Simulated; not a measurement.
# Simulated STM of 1T-SiSTe, 2 layers, AB

What would an STM show on 1T-SiSTe, 2 layers, AB at several biases?

Method: plane-wave DFT, PBE-D4, built-in PAW, in the first sound run; inputs show where later runs differ.

## 1. Starting point

The cell holds 6 atoms: 2 Te, 2 Si and 2 S. Cell: a = 3.361 Å, b = 3.361 Å, c = 46.560 Å, α = 90.0°, β = 90.0°, γ = 120.0°. Vacuum lies along c.

## 2. Relaxing the slab

The starting cell is a guess, so the in-plane lattice and the atoms are relaxed first, with the slab cut off from its images along the normal.

input.yaml

```yaml
crystal:
  lattice:
    - [3.3612985, 0.0, 0.0]
    - [-1.68064925, 2.9109698907, 0.0]
    - [0.0, 0.0, 46.5595576959]
  atoms:
    - { symbol: Te, position: [0.6666666667, 0.3333333333, 0.4166706249] }
    - { symbol: Si, position: [0.0, 0.0, 0.4469619706] }
    - { symbol: S, position: [0.3333333333, 0.6666666667, 0.466172359] }
    - { symbol: Te, position: [0.0, 0.0, 0.533827641] }
    - { symbol: Si, position: [0.3333333333, 0.6666666667, 0.5641189866] }
    - { symbol: S, position: [0.6666666667, 0.3333333333, 0.5833293751] }
  periodic: [true, true, false]
kpoints:
  mp_grid: { grid: [9, 9, 1] }
hamiltonian:
  xc: pbe
  dispersion: d4
scf:
  occupations: { method: fermi_dirac, width: 0.05 }
  convergence: { dr2_threshold: 1.0e-09 }
relax:
  f_tol: 0.015
  max_steps: 90
  cell: {}
output:
  write_potential: true
  write_density: true
  volumetric_format: npy
```

Started as:

```sh
dft run input.yaml --threads 2 --pin off --max-ram 3072MiB --backend cpu --events-out ev --progress --plain --runs-dir out
```

Numbers of over 12 decimals in the logs are rounded to 6 here.

Log:

```text
Warning: relax.cell: scf.convergence.dr2_threshold = 1e-9 eV is looser than the 1.90233483025e-10 eV advised for a relaxation that steers and ends on the stress (1e-10 eV for each atom of the cell: 6, times the square of relax.cell.stress_2d_tol = 0.05 N/m over 17.8 Å (the atoms' height at the walk's start and 5 Å past either face), 2.815e-2 GPa, over a crystal's default 0.05). What an SCF threshold leaves in a stress goes as its square root, and in the free energy as the threshold itself, and one threshold admits the most on a small cell: [figures from the program's tests cut] Set scf.convergence.dr2_threshold to 1.90233483025e-10 eV or tighter. [rest of the remark cut]
Engine: dft, aarch64-unknown-linux-gnu
Pseudopotentials: kind: paw
Pseudopotential: Te, paw, valence charge 16, recommended cutoff 420 eV (normal), Te.paw
Pseudopotential: Si, paw, valence charge 4, recommended cutoff 420 eV (normal), Si.paw
Pseudopotential: S, paw, valence charge 6, recommended cutoff 420 eV (normal), S.paw
Functional definition: PBE
  parameter kappa = 0.804
  parameter beta = 0.066725
  exchange = pbe_x(kappa = kappa, mu = beta*pi^2/3)
  correlation = pbe_c(beta = beta)
Crystal: 6 atoms, lattice volume = 455.568 Å³
Basis set: ecut = 420 eV, 9011 PW (Γ), exchange–correlation on 48×48×640 points (8 copies of the dense FFT grid, shifted against one another)
Bands: 32, of which v1, the nominal top of the filled ones, is band 26 counted from 1 (25 counted from 0)
Symmetry: 6 space group operations
Space group: P3m1 (ITA 156), of the structure as read, at distance tolerance 7.7e-5 Å
k-points: 12 of 81 (time reversal used)
Non-local potential: Te, projectors of the file, l = 0: 2, l = 1: 2, l = 2: 2, l = 3: 2
Non-local potential: Si, projectors of the file, l = 0: 2, l = 1: 2, l = 2: 2
Non-local potential: S, projectors of the file, l = 0: 2, l = 1: 2, l = 2: 2
PAW form: soft (Blöchl's): semilocal exchange-correlation on the pseudo side does not see the compensation charge
PAW one-centre angular grid: Te, 590 points (default); XC on 64 Gauss nodes
PAW one-centre angular grid: Si, 110 points (default); XC on 64 Gauss nodes
PAW one-centre angular grid: S, 110 points (default); XC on 64 Gauss nodes
Initial density: superposition of atomic densities (neutral atoms: chi_scale 0, normalization atom), corrected by the library's trained network
Initial wavefunctions: pseudopotential atomic-orbital guess
Functional: x = pbe(κ = 0.804, μ = 0.219515), c = pbe(β = 0.066725)
SCF iter   1: F=—  HF=-17034.025436 eV  |F-HF|=—  |Δ(HF+E_count)|=         —  Δρ=3.14e-3  dr2=1.63e0  ethr=1.77e-3  ⟨swp⟩=17.8  Hψ=3391  notcnv=0
preconditioner: auto → LDOS  [metal: Δε(μ)=0.027 eV  Ē_g=10.305 eV  σ=0.050 eV  W_gap=0.13  n_scr=28 (ndim 8)  ℏωp=9.8 eV  f_vac=0.745  D(μ)=1.69/eV (n_scr^D=12)  β→1.0]
SCF iter   2: F=—  HF=-17034.447467 eV  |F-HF|=—  |Δ(HF+E_count)|=   4.22e-1  Δρ=7.46e-3  dr2=1.13e1  ethr=1.77e-3  ⟨swp⟩=6.0  Hψ=890  notcnv=0  defer=11  recentre
SCF iter   3: F=—  HF=-17033.967122 eV  |F-HF|=—  |Δ(HF+E_count)|=   4.80e-1  Δρ=1.12e-3  dr2=2.50e-2  ethr=1.77e-3  ⟨swp⟩=4.8  Hψ=858  notcnv=0  defer=11
SCF iter   4: F=—  HF=-17033.971733 eV  |F-HF|=—  |Δ(HF+E_count)|=   4.61e-3  Δρ=7.66e-4  dr2=8.13e-3  ethr=4.80e-5  ⟨swp⟩=3.7  Hψ=994  notcnv=0  defer=13
SCF iter   5: F=—  HF=-17033.970734 eV  |F-HF|=—  |Δ(HF+E_count)|=   9.99e-4  Δρ=1.68e-4  dr2=6.30e-4  ethr=1.56e-5  ⟨swp⟩=3.3  Hψ=809  notcnv=0  defer=13
SCF iter   6: F=—  HF=-17033.970755 eV  |F-HF|=—  |Δ(HF+E_count)|=   2.12e-5  Δρ=9.49e-5  dr2=1.51e-4  ethr=1.21e-6  ⟨swp⟩=3.2  Hψ=796  notcnv=0  defer=13
SCF iter   7: F=—  HF=-17033.970742 eV  |F-HF|=—  |Δ(HF+E_count)|=   1.25e-5  Δρ=2.95e-5  dr2=4.21e-6  ethr=2.90e-7  ⟨swp⟩=3.5  Hψ=796  notcnv=0  defer=13
SCF iter   8: F=—  HF=-17033.970655 eV  |F-HF|=—  |Δ(HF+E_count)|=   8.68e-5  Δρ=8.51e-6  dr2=4.50e-6  ethr=8.09e-9  ⟨swp⟩=3.0  Hψ=863  notcnv=0  defer=13
SCF iter   9: F=—  HF=-17033.970656 eV  |F-HF|=—  |Δ(HF+E_count)|=   4.11e-7  Δρ=3.80e-6  dr2=8.70e-7  ethr=8.09e-9  ⟨swp⟩=1.7  Hψ=408  notcnv=0  defer=13
SCF iter  10: F=—  HF=-17033.970656 eV  |F-HF|=—  |Δ(HF+E_count)|=   5.06e-8  Δρ=1.98e-6  dr2=3.05e-8  ethr=1.67e-9  ⟨swp⟩=2.1  Hψ=532  notcnv=0  defer=13
SCF iter  11: F=—  HF=-17033.970656 eV  |F-HF|=—  |Δ(HF+E_count)|=   1.30e-8  Δρ=4.75e-7  dr2=1.57e-9  ethr=5.87e-11  ⟨swp⟩=4.0  Hψ=908  notcnv=0  defer=13
SCF iter  12: F=-17033.970656 eV  HF=-17033.970656 eV  |F-HF|=7.93e-10  |Δ(HF+E_count)|=   5.74e-9  Δρ=1.32e-7  dr2=3.35e-10  ethr=1.92e-12  ⟨swp⟩=12.5  Hψ=3169  notcnv=0
SCF 1 converged in 12 iterations: F = -17033.970656 eV  dr2 = 3.35e-10
  greatest PAW one-centre occupation: 0.998 electrons in one spin orbital (limit 2), on the Te atom at site 3 (counted from 0), in its partial waves of l = 2
relax step   1: F+E_penalty+E_count = -17033.97065586 eV  Δ(F+E_penalty+E_count) = +0.000e0 eV  max|allowed force component| = 5.878e0 eV/Å  Δτ_max = 0.0000 Å  P = +42.618 N/m  Ω = 455.568 Å³  fix = [c, alpha, beta]  reactions: c +0.000 N/m  (12 SCF iters, accepted)
Crystal: 6 atoms, lattice volume = 467.001 Å³
Basis set: ecut = 420 eV, 9143 PW (Γ), exchange–correlation on 48×48×640 points (8 copies of the dense FFT grid, shifted against one another)
Initial density: handed on by an earlier stage of this run
Initial wavefunctions: those handed on with the density
iter 1 solved again at ethr=8.54e-4 eV; its pass at ethr=3.10e-3 eV (dr2=4.44e-1 eV) is discarded
SCF iter   1: F=—  HF=-17037.435675 eV  |F-HF|=—  |Δ(HF+E_count)|=         —  Δρ=7.24e-3  dr2=4.46e-1  ethr=8.54e-4  ⟨swp⟩=2.1  Hψ=3244  notcnv=0
preconditioner: auto → LDOS  [metal: Δε(μ)=0.062 eV  Ē_g=9.759 eV  σ=0.050 eV  W_gap=0.29  n_scr=28 (ndim 8)  ℏωp=9.7 eV  f_vac=0.736  D(μ)=2.12/eV (n_scr^D=12)  β→1.0]
SCF iter   2: F=—  HF=-17037.390871 eV  |F-HF|=—  |Δ(HF+E_count)|=   4.48e-2  Δρ=3.72e-3  dr2=1.81e-1  ethr=8.54e-4  ⟨swp⟩=5.2  Hψ=817  notcnv=0
SCF iter   3: F=—  HF=-17037.345251 eV  |F-HF|=—  |Δ(HF+E_count)|=   4.56e-2  Δρ=1.18e-3  dr2=1.71e-2  ethr=3.48e-4  ⟨swp⟩=4.1  Hψ=845  notcnv=0  defer=9
SCF iter   4: F=—  HF=-17037.342941 eV  |F-HF|=—  |Δ(HF+E_count)|=   2.31e-3  Δρ=3.60e-4  dr2=1.34e-3  ethr=3.29e-5  ⟨swp⟩=2.9  Hψ=717  notcnv=0  defer=10
SCF iter   5: F=—  HF=-17037.342832 eV  |F-HF|=—  |Δ(HF+E_count)|=   1.08e-4  Δρ=1.27e-4  dr2=1.44e-4  ethr=2.58e-6  ⟨swp⟩=3.6  Hψ=892  notcnv=0  defer=10
SCF iter   6: F=—  HF=-17037.342826 eV  |F-HF|=—  |Δ(HF+E_count)|=   5.98e-6  Δρ=3.46e-5  dr2=8.24e-6  ethr=2.78e-7  ⟨swp⟩=3.6  Hψ=833  notcnv=0  defer=10
[...]
SCF iter   8: F=—  HF=-17038.216033 eV  |F-HF|=—  |Δ(HF+E_count)|=   2.03e-7  Δρ=2.63e-6  dr2=5.32e-8  ethr=6.04e-10  ⟨swp⟩=3.5  Hψ=910  notcnv=0  defer=3
SCF iter   9: F=—  HF=-17038.216033 eV  |F-HF|=—  |Δ(HF+E_count)|=   1.34e-9  Δρ=7.32e-7  dr2=7.75e-9  ethr=1.02e-10  ⟨swp⟩=3.0  Hψ=770  notcnv=0  defer=3
SCF iter  10: F=-17038.216033 eV  HF=-17038.216033 eV  |F-HF|=1.23e-9  |Δ(HF+E_count)|=   2.09e-9  Δρ=2.06e-7  dr2=3.75e-10  ethr=1.92e-12  ⟨swp⟩=10.8  Hψ=3442  notcnv=0
SCF 3 converged in 10 iterations: F = -17038.216033 eV  dr2 = 3.75e-10
relax step   3: F+E_penalty+E_count = -17038.21603334 eV  Δ(F+E_penalty+E_count) = -8.733e-1 eV  max|allowed force component| = 1.079e0 eV/Å  Δτ_max = 0.1939 Å  P = +8.111 N/m  Ω = 470.132 Å³  energy of the carried Pulay correction = -6.966e-4 eV  fix = [c, alpha, beta]  reactions: c +0.000 N/m  (10 SCF iters, accepted)
[...]
relax step   4: F+E_penalty+E_count = -17038.50163935 eV  Δ(F+E_penalty+E_count) = -2.856e-1 eV  max|allowed force component| = 4.024e-1 eV/Å  Δτ_max = 0.1944 Å  P = +1.909 N/m  Ω = 485.428 Å³  energy of the carried Pulay correction = -1.405e-3 eV  fix = [c, alpha, beta]  reactions: c +0.000 N/m  (10 SCF iters, accepted)
[...]
relax step   5: F+E_penalty+E_count = -17038.54262884 eV  Δ(F+E_penalty+E_count) = -4.099e-2 eV  max|allowed force component| = 1.625e-1 eV/Å  Δτ_max = 0.1066 Å  P = +0.190 N/m  Ω = 489.280 Å³  energy of the carried Pulay correction = -1.580e-3 eV  fix = [c, alpha, beta]  reactions: c +0.000 N/m  (9 SCF iters, accepted)
[...]
relax step   6: F+E_penalty+E_count = -17038.54749949 eV  Δ(F+E_penalty+E_count) = -4.871e-3 eV  max|allowed force component| = 9.194e-2 eV/Å  Δτ_max = 0.1194 Å  P = -0.075 N/m  Ω = 490.747 Å³  energy of the carried Pulay correction = -1.646e-3 eV  fix = [c, alpha, beta]  reactions: c -0.000 N/m  (9 SCF iters, accepted)
[...]
relax step   7: F+E_penalty+E_count = -17038.54937059 eV  Δ(F+E_penalty+E_count) = -1.871e-3 eV  max|allowed force component| = 5.626e-2 eV/Å  Δτ_max = 0.0406 Å  P = +0.035 N/m  Ω = 489.822 Å³  energy of the carried Pulay correction = -1.604e-3 eV  fix = [c, alpha, beta]  reactions: c +0.000 N/m  (9 SCF iters, accepted)
[...]
relax step   8: F+E_penalty+E_count = -17038.54950506 eV  Δ(F+E_penalty+E_count) = -1.345e-4 eV  max|allowed force component| = 2.583e-3 eV/Å  Δτ_max = 0.0057 Å  P = -0.015 N/m  Ω = 489.907 Å³  energy of the carried Pulay correction = -1.608e-3 eV  fix = [c, alpha, beta]  reactions: c -0.000 N/m  (7 SCF iters, accepted)
Initial wavefunctions: pseudopotential atomic-orbital guess (no wavefunctions were taken with the density)
iter 1 solved again at ethr=2.57e-7 eV; its pass at ethr=3.10e-3 eV (dr2=1.33e-4 eV) is discarded
SCF iter   1: F=—  HF=-17038.547946 eV  |F-HF|=—  |Δ(HF+E_count)|=         —  Δρ=1.39e-4  dr2=2.58e-6  ethr=2.57e-7  ⟨swp⟩=5.8  Hψ=4741  notcnv=0
preconditioner: auto → LDOS  [metal: Δε(μ)=0.054 eV  Ē_g=9.058 eV  σ=0.050 eV  W_gap=0.26  n_scr=26 (ndim 8)  ℏωp=9.5 eV  f_vac=0.714  D(μ)=2.25/eV (n_scr^D=12)  β→1.0]
SCF iter   2: F=—  HF=-17038.551087 eV  |F-HF|=—  |Δ(HF+E_count)|=   3.14e-3  Δρ=8.35e-6  dr2=4.34e-7  ethr=4.96e-9  ⟨swp⟩=3.9  Hψ=930  notcnv=0
SCF iter   3: F=—  HF=-17038.551081 eV  |F-HF|=—  |Δ(HF+E_count)|=   6.20e-6  Δρ=3.15e-6  dr2=4.34e-8  ethr=8.35e-10  ⟨swp⟩=2.8  Hψ=794  notcnv=0
SCF iter   4: F=—  HF=-17038.551086 eV  |F-HF|=—  |Δ(HF+E_count)|=   5.53e-6  Δρ=5.57e-7  dr2=2.64e-9  ethr=8.34e-11  ⟨swp⟩=2.8  Hψ=810  notcnv=0
SCF iter   5: F=-17038.551087 eV  HF=-17038.551087 eV  |F-HF|=2.51e-8  |Δ(HF+E_count)|=   4.27e-7  Δρ=2.94e-7  dr2=8.34e-10  ethr=1.92e-12  ⟨swp⟩=19.2  Hψ=3703  notcnv=0
SCF 9 converged in 5 iterations: F = -17038.551087 eV  dr2 = 8.34e-10
relax step   9: F+E_penalty+E_count = -17038.55108677 eV  Δ(F+E_penalty+E_count) = -1.582e-3 eV  max|allowed force component| = 2.501e-3 eV/Å  Δτ_max = 0.0000 Å  P = -0.010 N/m  Ω = 489.907 Å³  fix = [c, alpha, beta]  reactions: c -0.000 N/m  stress off target by 1.03e-2 N/m on what of the cell is left free  SCF on the basis re-selected at this cell (its energy is not comparable with the rows above)  (5 SCF iters)
basis re-selected at this cell: Δ(F+E_penalty+E_count) = -1.582e-3 eV, ΔP = +0.005 N/m vs the last step (what re-selecting the basis moved, of the pressure what is left beyond the Pulay correction that the steps carried, after the strain that the cell walked since its last selection, with what the two solves' SCF thresholds leave and, on support functions, any second-order correction that the steps lacked; it is no m [...]
WARN: The output density's exchange-correlation potential varies sharply where the density is thin. Do not read a vacuum level from v_tot or v_xc, or from such a field of the output density. On a cell that repeats whose density bears no net charge and no dipole along the vacuum's axis use v_es (v_loc + v_h of the components); under efield.dipole_correction with no amplitude use v_es + v_field, which holds any externa [...]
SCF converged after 5 iterations
Free energy (F): -17038.551087 eV
Harris-Foulkes:  -17038.551087 eV  (|F-HF|=2.51e-8)
Internal energy: -17038.533494 eV  (E = F + TS)
E sigma→0 (E₀):  -17038.542290 eV
Entropy (-TS):   -0.017593 eV (-2.932 meV/atom)
Fermi energy:    -4.683599 eV
--- Per-component energies (eV) ---
  E_band       = -1182.370211
  E_kinetic    = 660.435732
  E_local      = -182525.152595  (includes V_loc(G=0)·N_el)
  E_nonlocal   = -514.632852
  E_hartree    = 91225.327050
  E_xc         = -555.194867
  E_vxc        = -479.531728  (∫ρ·V_xc dr)
  E_paw        = -11549.994428  (= ΣΔE_a)
  E_vpaw       = -774.141897  (= ΣTr[D̂ρ^β])
  E_aug_tail   = -0.000347  (compensation charges beyond the density's cutoff)
  E_ewald      = 86222.923857
  E_disp       = -2.245046  (pairwise vdW)
  E_smearing   = -0.017593  (= −TS)
  E_closure    = -0.000000  (closes the sum)
  Σ components = -17038.551087   (vs F -17038.551087, Δ=0.00e0)
--- Forces (eV/Å), atoms counted from 1 ---
  atom   1  Te     0.00000000     0.00000000     0.00097894
  atom   2  Si    -0.00000000     0.00000000    -0.00131899
  atom   3  S      0.00000000     0.00000000     0.00107784
  atom   4  Te     0.00000000     0.00000000     0.00208739
  atom   5  Si     0.00000000     0.00000000    -0.00250182
  atom   6  S      0.00000000     0.00000000    -0.00032713
  max |Σ_I F_I| component: 3.78e-6 eV/Å
--- 2D stress c σ (N/m, compression-positive) ---
       -0.010343       0.000000      -0.000000
        0.000000      -0.010343      -0.000000
       -0.000000      -0.000000      -0.000000
  P = ½ c Tr σ = -0.0103 N/m
--- Band table (eV; the first three rows and the last of 12) ---
  k-point 0: bands = [... 22 lower, -4.1312, -4.1312, -4.0721, -4.0721, -3.7606, -3.3633, -1.4157, -1.1607, ... 2 higher]
  k-point 1: bands = [... 22 lower, -5.3903, -5.2806, -4.2882, -4.2166, -3.0577, -2.8398, -1.6140, -1.4157, ... 2 higher]
  k-point 2: bands = [... 22 lower, -7.1682, -6.3769, -4.7606, -4.6522, -3.6005, -3.4770, -1.4288, -1.0982, ... 2 higher]
  k-point 11: bands = [... 22 lower, -7.3619, -7.2439, -6.5710, -6.5606, -4.1322, -4.0780, -1.1838, -0.9940, ... 2 higher]
  the weakly bound empty levels are not read free of the cell's end (no_gap_told)
--- Relaxed structure (8 steps of the walk, 8 accepted, 1 SCFs on fresh bases) ---
  F+E_penalty+E_count = -17038.55108677 eV   max|allowed force component| = 2.501e-3 eV/Å   (the final SCF, on the basis selected at the relaxed cell)
  cell:  # Å, volume = 489.9065 Å³
    - [3.485675, 0, 0]
    - [-1.742837, 3.018683, 0]
    - [0, 0, 46.5595576959]
  atoms:
    - { symbol: Te, position: [0.666667, 0.333333, 0.400792] }
    - { symbol: Si, position: [0, 0, 0.438476] }
    - { symbol: S, position: [0.333333, 0.666667, 0.465401] }
    - { symbol: Te, position: [0, 0, 0.534514] }
    - { symbol: Si, position: [0.333333, 0.666667, 0.572521] }
    - { symbol: S, position: [0.666667, 0.333333, 0.599377] }
```

Wall time 2.9 min (2 threads of Arm Neoverse N1, shared host); peak memory 0.66 GiB; 5.7 min of CPU time.

The steps of the relaxation:

```tsv
step	energy less that of the first step (eV)	largest force component (eV/Å)	volume (Å³)
1	0.0000	5.8777	455.57
2	-3.3721	3.0044	467.00
3	-4.2454	1.0787	470.13
4	-4.5310	0.4024	485.43
5	-4.5720	0.1625	489.28
6	-4.5768	0.0919	490.75
7	-4.5787	0.0563	489.82
8	-4.5788	0.0026	489.91
9*	-4.5804	0.0025	489.91
```

Relaxation steps marked * repeat the geometry before them on a plane-wave basis chosen anew for their cell, so energy and pressure can jump there.

The run keeps the 6 symmetry operations that it works with, so distortions that break them were not tested.

```tsv
cell as run	before	after	change
a (Å)	3.361	3.486	+3.7 %
b (Å)	3.361	3.486	+3.7 %
```

The atoms that moved most (Å, along periodic axes as changes of fractional coordinates times the final cell, across vacuum about the mean position):

```tsv
atom	dx	dy	dz	length
S6	0.000	0.000	0.747	0.747
Te1	0.000	0.000	-0.739	0.739
Si2	0.000	0.000	-0.395	0.395
Si5	0.000	0.000	0.391	0.391
S3	0.000	0.000	-0.036	0.036
Te4	0.000	0.000	0.032	0.032
```

Final coordinates:

```xyz
6
Lattice="3.4857 0.0000 0.0000 -1.7428 3.0187 0.0000 0.0000 0.0000 46.5596" Properties=species:S:1:pos:R:3
Te    1.7428    1.0062   18.6607
Si    0.0000    0.0000   20.4152
S     0.0000    2.0125   21.6689
Te    0.0000    0.0000   24.8867
Si    0.0000    2.0125   26.6563
S     1.7428    1.0062   27.9067
```

This step gave:

| Property | Result |
| --- | --- |
| energy at zero smearing | -17038.5423 eV |

The lattice constant a goes from 3.361 to 3.486 Å.

[end of part 1 of 3]

[Logs are printed without paths, hosts, clocks, repeated set-up lines and the standing remarks that a program may print on its own settings, such as how far it seeks lower states.]

[Hosts, paths, dates, database ids (printed as entryN), source tags and the programs' standing remarks are cut or masked in the printed files.]
